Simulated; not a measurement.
# 1T-IrS2 monolayer in a perpendicular field, part 2 of 2

What dipole does a perpendicular field induce in the 1T-IrS2 monolayer? A positive field points along +c.

Plane-wave DFT, PBE-D3(BJ), built-in PAW.

So far. Step 2 (Relaxation): The lattice constant a goes from 3.352 to 3.530 Å.

### 3. Atoms held, field 0

A sawtooth potential applies the field, turning back in the middle of the vacuum. With the dipole correction the typed value is the field outside the slab. The induced dipole is small, so the SCF threshold is tight.

The cell differs from the one that the last finished run ended in (c 36.228 → 20.419 Å).

File input.yaml:

```yaml
crystal:
  lattice:
    - [3.530375851, 0.0, 0.0]
    - [-1.7651879255, 3.0573951719, 0.0]
    - [0.0, 0.0, 20.4186628602]
  atoms:
    - { symbol: S, position: [0.6666666667, 0.3333333333, 0.4407732309] }
    - { symbol: Ir, position: [0.0, 0.0, 0.5] }
    - { symbol: S, position: [0.3333333333, 0.6666666667, 0.5592267691] }
kpoints:
  mp_grid: { grid: [18, 18, 1] }
  band_path:
    path: [[0, 0, 0], [0.5, 0, 0], [0.33333333, 0.33333333, 0], [0, 0, 0]]
    npoints: 16
hamiltonian:
  xc: pbe
  dispersion: d3bj
scf:
  occupations: { method: fermi_dirac, width: 0.02585 }
  convergence: { dr2_threshold: 1.0e-10 }
efield:
  axis: 3
  dipole_correction: true
  ramp_position: 0.97
  ramp_width: 0.06
  amplitude: 0
output:
  dos: { projected: true, e_range: [-6, 5] }
  write_potential: true
  write_density: true
  volumetric_format: npy
  elf: true
```

Run with:

```console
$ dft run input.yaml --threads 2 --pin off --max-ram 3072MiB --backend cpu --events-out ev --progress --plain --runs-dir out
```

Numbers of over 12 decimals in the logs are rounded to 6 here.

What it wrote:

```text
[...]
Crystal: 3 atoms, lattice volume = 220.394 Å³
Basis set: ecut = 420 eV, 4311 PW (Γ)
Bands: 19, of which v1, the nominal top of the filled ones, is band 15 counted from 1 (14 counted from 0)
Symmetry: 6 space group operations
k-points: 37 of 324 (time reversal used)
[...]
SCF iter   1: F=—  HF=-13740.921804 eV  |F-HF|=—  |Δ(HF+E_count)|=         —  Δρ=2.90e-3  dr2=1.78e-2  ethr=1.77e-3  p=0.000 e·Å  D=9.30e-15 V/Å  ΔV_dip=-0.00 eV  dr2_dipole=8.88e-10  V_vac-E_F(+/−)=5.57/5.57 eV  ⟨swp⟩=10.2  Hψ=4677  notcnv=0
efield: sawtooth ramp at fractional position 0.9700 (set: `efield.ramp_position`, or a place that a band, a saddle search or an elastic batch's reference lends), width 0.0600; the density the first Hamiltonian is built on has a dipole p = 0.000 e·Å; the dipole correction subtracts the counter field D = 9.30e-15 V/Å, which shifts the + side's vacuum level by -0.00 eV against the − side's; the planar-averaged density in the ramp window peaks in size at 3.5e-6 e/Å³
[...]
SCF iter   2: F=—  HF=-13740.920140 eV  |F-HF|=—  |Δ(HF+E_count)|=   1.66e-3  Δρ=1.27e-3  dr2=1.97e-3  ethr=6.14e-5  p=0.000 e·Å  D=1.84e-5 V/Å  ΔV_dip=-0.00 eV  dr2_dipole=1.79e-9  V_vac-E_F(+/−)=5.78/5.78 eV  ⟨swp⟩=4.4  Hψ=1836  notcnv=0
[...]
SCF iter   9: F=-13740.919984 eV  HF=-13740.919984 eV  |F-HF|=1.46e-11  |Δ(HF+E_count)|=  2.22e-10  Δρ=9.53e-8  dr2=2.08e-11  ethr=1.00e-12  p=-0.000 e·Å  D=-6.84e-9 V/Å  ΔV_dip=0.00 eV  dr2_dipole=6.02e-16  V_vac-E_F(+/−)=5.80/5.80 eV  ⟨swp⟩=4.6  Hψ=2234  notcnv=0
SCF 1 converged in 9 iterations: F = -13740.919984 eV  dr2 = 2.08e-11
[...]
NSCF: frozen V_eff on 49 k-points
efield: sawtooth ramp at fractional position 0.9700 (kept from the solve that this one continues, or follows in the run), width 0.0600; the density the first Hamiltonian is built on has a dipole p = -0.000 e·Å; the dipole correction subtracts the counter field D = -6.84e-9 V/Å, which shifts the + side's vacuum level by +0.00 eV against the − side's; the planar-averaged density in the ramp window peaks in size at 1.4e-6 e/Å³
WARN: The output density's exchange-correlation potential varies sharply where the density is thin. Do not read a vacuum level from v_tot or v_xc, or from such a field of the output density. On a cell that repeats whose density bears no net charge and no dipole along the vacuum's axis use v_es (v_loc + v_h of the components); under efield.dipole_correction with no amplitude use v_es + v_field, which holds any externa [...]
SCF converged after 9 iterations
Free energy (F): -13740.919984 eV
[...]
Internal energy: -13740.912734 eV  (E = F + TS)
E sigma→0 (E₀):  -13740.916359 eV
Entropy (-TS):   -0.007250 eV (-2.417 meV/atom)
Fermi energy:    -1.762936 eV
Dipole field:    D = 0.000000 V/Å  (p = 0.000000 e·Å, saw-weighted, corrected)
Work function:   Φ+ = 5.8033 eV   Φ− = 5.8033 eV
Levels:          The Fermi level and band energies are counted from a zero that moves with the ramp; work functions are not
[...]
--- Band table (eV; the first three rows and the last of 37) ---
  k-point 0: bands = [... 11 lower, -2.8890, -2.3802, -2.3802, -2.0972, 1.9448, 1.9448, 3.2958, 3.5451]
  k-point 1: bands = [... 11 lower, -2.8145, -2.6715, -2.3071, -1.8457, 1.7050, 1.8788, 3.3762, 3.6255]
  k-point 2: bands = [... 11 lower, -3.0095, -2.6183, -2.1462, -1.5965, 1.1995, 1.7180, 3.5938, 3.8111]
  k-point 36: bands = [... 11 lower, -4.3727, -3.6441, -1.9631, -1.9631, 0.8644, 0.8644, 5.3197, 6.9896]
```

Run time: 13 s. Hardware: 2 threads of Arm Neoverse V1, shared host; peak memory 0.49 GiB.

This step gave:

- energy at zero smearing: -13740.9164 eV
- work function, upper face: 5.803 eV
- dipole along the normal: 3.00e-8 e·Å

Running mean over a fixed 2.7 Å (it still follows the layers) of the planar mean; the ramp of the sawtooth is left out. The electron's electrostatic potential energy less the Fermi level by z:

| z (Å) | electron's electrostatic potential energy less the Fermi level (eV) |
| --- | --- |
| 2.84 | 5.80 |
| 3.26 | 5.80 |
| 3.69 | 5.80 |
| 3.97 | 5.80 |
| 4.40 | 5.80 |
| 4.82 | 5.80 |
| 5.25 | 5.80 |
| 5.67 | 5.79 |
| 5.96 | 5.78 |
| 6.38 | 5.71 |
| 6.81 | 5.45 |
| 7.23 | 4.52 |
| 7.66 | 2.82 |
| 8.08 | 0.734 |
| 8.37 | -0.907 |
| 8.79 | -3.74 |
| 9.22 | -6.60 |
| 9.64 | -8.74 |
| 10.07 | -9.58 |
| 10.35 | -9.58 |
| 10.78 | -8.74 |
| 11.20 | -6.60 |
| 11.63 | -3.74 |
| 12.05 | -0.907 |
| 12.34 | 0.734 |
| 12.76 | 2.82 |
| 13.19 | 4.52 |
| 13.61 | 5.45 |
| 14.04 | 5.71 |
| 14.46 | 5.78 |
| 14.75 | 5.79 |
| 15.17 | 5.80 |
| 15.60 | 5.80 |
| 16.02 | 5.80 |
| 16.45 | 5.80 |
| 16.73 | 5.80 |
| 17.16 | 5.80 |
| 17.58 | 5.80 |

The density of states has structure finer than the step of the table below, so its rows give means over 0.2 eV, whole bins alone (the curve runs from -6 to 1.99 eV). Peaks (eV: height): -5.61: 19.7, -5.34: 8.70, -5.23: 8.84, -3.85: 5.33, -1.51: 6.28, -1.29: 6.08, 0.09: 5.13.

Table of density of states by energy, zero at the Fermi level; means over each step:

energy (eV), density of states (states/eV a cell) and a bar:
```
     -5.8        1.4 #######
     -5.6        5.2 ##########################
     -5.4        3.4 #################
     -5.2        6.0 ##############################
     -5.0        3.4 #################
     -4.8        3.0 ###############
     -4.6        2.6 #############
     -4.4        1.2 ######
     -4.2        1.1 #####
     -4.0        2.8 ##############
     -3.8        3.8 ###################
     -3.6        3.0 ###############
     -3.4        3.0 ###############
     -3.2        1.6 ########
     -3.0        2.1 ###########
     -2.8        1.5 ########
     -2.6        1.2 ######
     -2.4        1.2 ######
     -2.2        0.8 ####
     -2.0        1.7 ########
     -1.8        3.0 ###############
     -1.6        3.7 ###################
     -1.4        4.2 #####################
     -1.2        3.1 ################
     -1.0        2.8 ##############
     -0.8        3.6 ##################
     -0.6        3.4 #################
     -0.4        2.5 ############
     -0.2        3.8 ###################
      0.0        3.4 #################
      0.2        2.8 ##############
      0.4        0.0 
      0.6        0.0
```

Projected DOS per atom over height of the atomic layer and energy from the Fermi level. Layers: S Ir S from below.

Values in states/eV, 22 rows by 3 columns, each cell a mean:
```
0.00 0.00 0.00
0.00 0.00 0.00
0.00 0.00 0.00
0.00 0.00 0.00
0.24 0.48 0.24
0.91 1.72 0.91
0.74 1.33 0.74
1.09 1.39 1.09
0.64 1.64 0.64
0.48 3.05 0.48
0.76 1.18 0.76
0.36 0.22 0.36
0.32 0.56 0.32
0.44 0.94 0.44
0.60 0.97 0.60
0.97 1.29 0.97
0.77 1.16 0.77
0.42 0.40 0.42
0.92 0.96 0.92
1.15 2.20 1.15
1.09 2.01 1.09
0.49 0.61 0.49
```
Columns: height of the atomic layer (Å) from 9 to 11.4; rows upwards: energy from the Fermi level (eV) from -5.96 to 1.96.

Electronic bands along the path, in eV, zero at the Fermi level:

| point | band 12 | band 13 | band 14 | band 15 | band 16 | band 17 | band 18 | band 19 |
| --- | --- | --- | --- | --- | --- | --- | --- | --- |
| Γ | -1.13 | -0.62 | -0.62 | -0.33 | 3.71 | 3.71 | 5.06 | 5.31 |
| halfway | -1.67 | -0.63 | -0.24 | 0.20 | 2.22 | 3.19 | 5.97 | 6.33 |
| M | -1.79 | -1.52 | -1.33 | -1.11 | 3.48 | 3.49 | 5.69 | 6.40 |
| halfway | -2.20 | -1.61 | -0.79 | -0.35 | 2.74 | 3.22 | 6.39 | 7.47 |
| K | -2.61 | -1.88 | -0.20 | -0.20 | 2.63 | 2.63 | 7.08 | 8.75 |
| halfway | -1.49 | -0.94 | -0.07 | 0.09 | 2.44 | 2.64 | 6.55 | 6.57 |
| Γ | -1.13 | -0.62 | -0.62 | -0.33 | 3.71 | 3.71 | 5.06 | 5.31 |

Electrostatic potential energy in the ca plane at fractional y = 0.000, with atoms of Ir within 0.2 Å of it. With pseudopotentials it is smooth inside the atoms' cores, unlike the true potential.

Ten even steps from '0' (-43 eV) to '9' (4 eV), each cell a mean:
```
99999999999999999999860000389999999999999999
99999999999999999999984102689999999999999999
99999999999999999999888777889999999999999999
99999999999999999998888888888999999999999999
99999999999999999998888998888999999999999999
99999999999999999999888888888999999999999999
99999999999999999999986435789999999999999999
99999999999999999999971000589999999999999999
99999999999999999999850000289999999999999999
```
Columns run along c (16.0 Å, from fractional 0.08 to 0.86 of the cell; values clipped at the 3rd and 97th percentile), rows up along a (3.5 Å). Atoms in or near the plane, at fractional coordinates: Ir at (0.50, 0.00).

Valence density in the ca plane at fractional y = 0.000, with atoms of Ir within 0.2 Å of it. It is the smooth field of the valence electrons, not physical close to the nuclei.

Ten steps, logarithmic in the rise over the least value, from '0' (0.0 e/Å³) to '9' (8.9 e/Å³), each cell a mean:
```
00000000000000000001248998631000000000000000
00000000000000000001235776432100000000000000
00000000000000000012333444332100000000000000
00000000000000000012333323333210000000000000
00000000000000000123333223333210000000000000
00000000000000000012333333332210000000000000
00000000000000000011234565432100000000000000
00000000000000000001247898531100000000000000
00000000000000000001258999631000000000000000
```
Columns run along c (16.0 Å, from fractional 0.08 to 0.86 of the cell), rows up along a (3.5 Å). Atoms in or near the plane, at fractional coordinates: Ir at (0.50, 0.00).

ELF in the ca plane at fractional y = 0.000, with atoms of Ir within 0.2 Å of it. It is the smooth field of the valence electrons, not physical close to the nuclei.

Ten even steps from '0' (0.00) to '9' (0.69), each cell a mean:
```
00000000000000000002358889642100000000000000
00000000000000000013445786443210000000000000
00000000000000001356764444577542000000000000
00000000000000013689986325899974200000000000
00000000000000014799996325899985210000000000
00000000000000012578985334788763100000000000
00000000000000000134554554455321000000000000
00000000000000000012347998532100000000000000
00000000000000000002359769742100000000000000
```
Columns run along c (16.0 Å, from fractional 0.08 to 0.86 of the cell), rows up along a (3.5 Å). Atoms in or near the plane, at fractional coordinates: Ir at (0.50, 0.00).

The work function of the upper face is 5.80 eV.

### 4. Single point, field 0.1 V/Å

input.yaml: that of step 3 with these lines changed.

```diff
@@ -25,5 +25,4 @@
   ramp_width: 0.06
-  amplitude: 0
+  amplitude: 0.1
 output:
-  dos: { projected: true, e_range: [-6, 5] }
   write_potential: true
@@ -31,2 +30 @@
   volumetric_format: npy
-  elf: true
```

What it wrote:

```text
[...]
Crystal: 3 atoms, lattice volume = 220.394 Å³
Basis set: ecut = 420 eV, 4311 PW (Γ)
Bands: 19, of which v1, the nominal top of the filled ones, is band 15 counted from 1 (14 counted from 0)
Symmetry: 6 space group operations
k-points: 37 of 324 (time reversal used)
[...]
--- Band table (eV; the first three rows and the last of 37) ---
  k-point 0: bands = [... 11 lower, -2.8897, -2.3806, -2.3806, -2.0975, 1.9443, 1.9443, 3.1858, 3.6102]
  k-point 1: bands = [... 11 lower, -2.8152, -2.6719, -2.3076, -1.8461, 1.7045, 1.8784, 3.2573, 3.7017]
  k-point 2: bands = [... 11 lower, -3.0099, -2.6188, -2.1467, -1.5970, 1.1990, 1.7176, 3.4515, 3.9145]
  k-point 36: bands = [... 11 lower, -4.3732, -3.6445, -1.9666, -1.9605, 0.8594, 0.8684, 5.3186, 6.9667]
[key lines of the parts left out:]
SCF converged after 11 iterations
Free energy (F): -13740.921329 eV
Fermi energy:    -1.763396 eV
Dipole field:    D = 0.022091 V/Å  (p = 0.026907 e·Å, saw-weighted, corrected)
```

Wall time 14 s (2 threads); peak memory 0.47 GiB.

The dipole is 0.0269 e·Å.

### 5. Single point, field -0.1 V/Å

input.yaml: that of step 4 with these lines changed.

```diff
@@ -25,3 +25,3 @@
   ramp_width: 0.06
-  amplitude: 0.1
+  amplitude: -0.1
 output:
```

What it wrote:

```text
[...]
Crystal: 3 atoms, lattice volume = 220.394 Å³
Basis set: ecut = 420 eV, 4311 PW (Γ)
Bands: 19, of which v1, the nominal top of the filled ones, is band 15 counted from 1 (14 counted from 0)
Symmetry: 6 space group operations
k-points: 37 of 324 (time reversal used)
[...]
--- Band table (eV; the first three rows and the last of 37) ---
  k-point 0: bands = [... 11 lower, -2.8897, -2.3806, -2.3806, -2.0975, 1.9443, 1.9443, 3.1858, 3.6102]
  k-point 1: bands = [... 11 lower, -2.8152, -2.6718, -2.3076, -1.8461, 1.7045, 1.8784, 3.2573, 3.7017]
  k-point 2: bands = [... 11 lower, -3.0099, -2.6188, -2.1467, -1.5969, 1.1990, 1.7176, 3.4515, 3.9145]
  k-point 36: bands = [... 11 lower, -4.3732, -3.6445, -1.9666, -1.9605, 0.8594, 0.8684, 5.3186, 6.9667]
[key lines of the parts left out:]
SCF converged after 10 iterations
Free energy (F): -13740.921329 eV
Fermi energy:    -1.763392 eV
Dipole field:    D = -0.022093 V/Å  (p = -0.026909 e·Å, saw-weighted, corrected)
```

Wall time 14 s (2 threads); peak memory 0.47 GiB; 28 s of CPU time.

The dipole is -0.0269 e·Å.

### 6. Response, atoms held

This step: plane-wave DFT, PBE-D3(BJ), built-in PAW; response to a field along the normal, atoms held.

The dipoles give the slope, and the difference of two potentials shows where the field is screened.

This step gave:

```yaml
equivalent_conductor_thickness_p_eps_0ae: 4.511 Å
distance_between_the_outer_atoms: 2.419 Å
```

Table of dipole of the cell by applied field:

| applied field (V/Å) | dipole of the cell (e·Å) |
| --- | --- |
| -0.1000 | -0.0269 |
| 0.0000 | 3.0e-8 |
| 0.1000 | 0.0269 |

Local field over the applied field, running mean. From the potentials at -0.1 and 0.1 V/Å; running mean over 2.5 Å. Table of local field over applied field by z:

| z (Å) | local field over applied field |
| --- | --- |
| 4.5 | 0.999 |
| 5.0 | 0.997 |
| 5.5 | 0.990 |
| 6.0 | 0.972 |
| 6.5 | 0.924 |
| 7.0 | 0.819 |
| 7.5 | 0.657 |
| 8.0 | 0.482 |
| 8.5 | 0.308 |
| 9.0 | 0.159 |
| 9.5 | 0.0650 |
| 10.0 | 0.0399 |
| 10.5 | 0.0406 |
| 11.0 | 0.0761 |
| 11.5 | 0.180 |
| 12.0 | 0.336 |
| 12.5 | 0.510 |
| 13.0 | 0.686 |
| 13.5 | 0.841 |
| 14.0 | 0.934 |
| 14.5 | 0.976 |
| 15.0 | 0.992 |
| 15.5 | 0.997 |
| 16.0 | 0.999 |

Electrons, planar mean, per unit field. Induced electron density against z:

| z (Å) | induced electron density (e/Å³ per V/Å) |
| --- | --- |
| 4.11 | 1.7e-6 |
| 4.40 | 3.3e-6 |
| 4.82 | 8.9e-6 |
| 5.10 | 1.7e-5 |
| 5.39 | 3.3e-5 |
| 5.81 | 8.5e-5 |
| 6.10 | 1.6e-4 |
| 6.38 | 2.9e-4 |
| 6.81 | 6.8e-4 |
| 7.09 | 0.00116 |
| 7.37 | 0.00191 |
| 7.80 | 0.00340 |
| 8.08 | 0.00397 |
| 8.37 | 0.00325 |
| 8.79 | 3.2e-4 |
| 9.07 | 1.1e-4 |
| 9.36 | 9.5e-4 |
| 9.78 | 1.2e-4 |
| 10.07 | -8.0e-5 |
| 10.35 | 8.0e-5 |
| 10.63 | -1.2e-4 |
| 11.06 | -9.5e-4 |
| 11.34 | -1.1e-4 |
| 11.63 | -3.2e-4 |
| 12.05 | -0.00325 |
| 12.34 | -0.00397 |
| 12.62 | -0.00340 |
| 13.05 | -0.00191 |
| 13.33 | -0.00116 |
| 13.61 | -6.8e-4 |
| 14.04 | -2.9e-4 |
| 14.32 | -1.6e-4 |
| 14.61 | -8.5e-5 |
| 15.03 | -3.3e-5 |
| 15.31 | -1.7e-5 |
| 15.60 | -8.9e-6 |
| 16.02 | -3.3e-6 |
| 16.31 | -1.7e-6 |

By hand: between -0.1 and 0.1 V/Å the dipole changes by 0.05382 e·Å, a slope of 0.2691 e·Å²/V. A perfect conductor of thickness t has p = ε₀AEt, so t = 180.95 × 0.2691 / 10.794 = 4.51 Å (e/ε₀ = 180.95 V·Å, A in Å²).

The induced dipole is that of a conductor 4.51 Å thick.

### 7. Outcome

```yaml
gap_without_field: none
work_function_upper_face: 5.80 eV
equivalent_conductor_thickness_atoms_held: 4.51 Å
```

What this shows: The induced dipole equals that of a perfect conductor 4.51 Å thick, while the outer atoms lie 2.42 Å apart. There is no gap over 0.03 eV, with or without the field. The first relaxation ran with spin and lost its moment, and the later runs have none; other magnetic states were not tried. Spin-orbit coupling is left out, which matters for the bands of elements this heavy.

[Logs are printed without paths, hosts, clocks, repeated set-up lines and the standing remarks that a program may print on its own settings, such as how far it seeks lower states.]

[Hosts, paths, dates, database ids (printed as entryN), source tags and the programs' standing remarks are cut or masked in the printed files.]

[Maps of the electrostatic potential energy from the program leave out the sawtooth potential of an applied field or a dipole correction, so their vacuum need not be flat; planar profiles and work functions include it.]

[The density of states shown here was stored with 400 of the rows of the run's finer table, so its peaks can read low, often by over a quarter, or be missed, and its means over a window can be off by a tenth or more.]
